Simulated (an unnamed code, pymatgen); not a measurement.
# An unknown phase: cell and symmetry from its lines

The list is the powder pattern of one crystalline phase, taken with Ag Kα (mean) X-rays, λ = 0.560885 Å. It contains Cd and Cu. Its calculated density is 8.71 g/cm³.

The pattern is calculated, not measured: kinematic powder X-ray diffraction, neutral independent atoms without anomalous dispersion, Lorentz-polarisation factor of an unpolarised beam without monochromator (pymatgen; isotropic B of 0.38 Å² (Cd) and 0.33 Å² (Cu)). Listed are all lines between 2° and 35°.

```
2θ (°)   d (Å)      I
 8.272  3.8885    2.8
 9.554  3.3675    1.5
13.527  2.3812  100.0
15.876  2.0307    1.5
16.587  1.9442    0.5
19.175  1.6838   17.9
20.914  1.5451    0.7
21.464  1.5060    0.6
23.541  1.3748   36.4
24.991  1.2962    0.5
27.248  1.1906   10.9
28.522  1.1384    0.5
28.936  1.1225    0.3
30.538  1.0649   14.4
31.691  1.0271    0.2
32.067  1.0153    0.2
33.535  0.9721    3.4
34.599  0.9431    0.3
34.947  0.9340    0.1
```

Find the lattice, the cell and the symmetry.

Take 1/d² = (2 sin θ/λ)² for each line. The values are whole multiples N of one number, 0.022045 Å⁻², so the metric is cubic with N = h² + k² + l².

```
2θ (°)  1/d² (Å⁻²)   N       hkl  a = d√N (Å)
 8.272     0.06614   3       111       6.7348
 9.554     0.08818   4       200       6.7351
13.527     0.17636   8       220       6.7352
15.876     0.24250  11       311       6.7351
16.587     0.26455  12       222       6.7350
19.175     0.35271  16       400       6.7352
20.914     0.41885  19       331       6.7352
21.464     0.44090  20       420       6.7351
23.541     0.52910  24       422       6.7350
24.991     0.59522  27  511, 333       6.7351
27.248     0.70547  32       440       6.7350
28.522     0.77158  35       531       6.7351
28.936     0.79366  36  442, 600       6.7350
30.538     0.88183  40       620       6.7350
31.691     0.94793  43       533       6.7351
32.067     0.96997  44       622       6.7352
33.535     1.05821  48       444       6.7350
34.599     1.12434  51  551, 711       6.7350
34.947     1.14636  52       640       6.7351
```

Cell: a = 6.7351 Å; volume 305.5 Å³.

All indices obey h, k, l all odd or all even, so the lattice is face-centred (F). The space group sets no further condition on zones or rows. Absences alone leave F23, Fm-3, F432, F-43m and Fm-3m; intensities must choose among them.

The cell's mass is ρV/1.6605 = 1603 u, which 4 × Cd3Cu (400.78 u each) matches.

The pattern was computed from this structure, Cd₃Cu, Fm-3m (no. 225):

```csv
site,atom,x,y,z
4b,Cd,1/2,0,0
8c,Cd,1/4,1/4,3/4
4a,Cu,0,0,0
```

A made-up structure: cell and coordinates come from a PBE relaxation of a made-up starting structure.

Run times and hardware (Cd3Cu), all on 4 threads of Intel Xeon Platinum 8259CL at 2.50GHz (Skylake/Cascade Lake), shared host:

| program | run | level | atoms | k-mesh | cutoff | wall time |
| --- | --- | --- | --- | --- | --- | --- |
| pymatgen | X-ray powder pattern | – | – | – | – | 1.7 s |
| unnamed code | cell relaxation | PBE, spin-polarised | 4 | 7×7×7 | 420 eV | 7.5 s |

[Logs are printed without paths, hosts, clocks, repeated set-up lines and the standing remarks that a program may print on its own settings, such as how far it seeks lower states.]

[A formula made up here can match a known compound.]
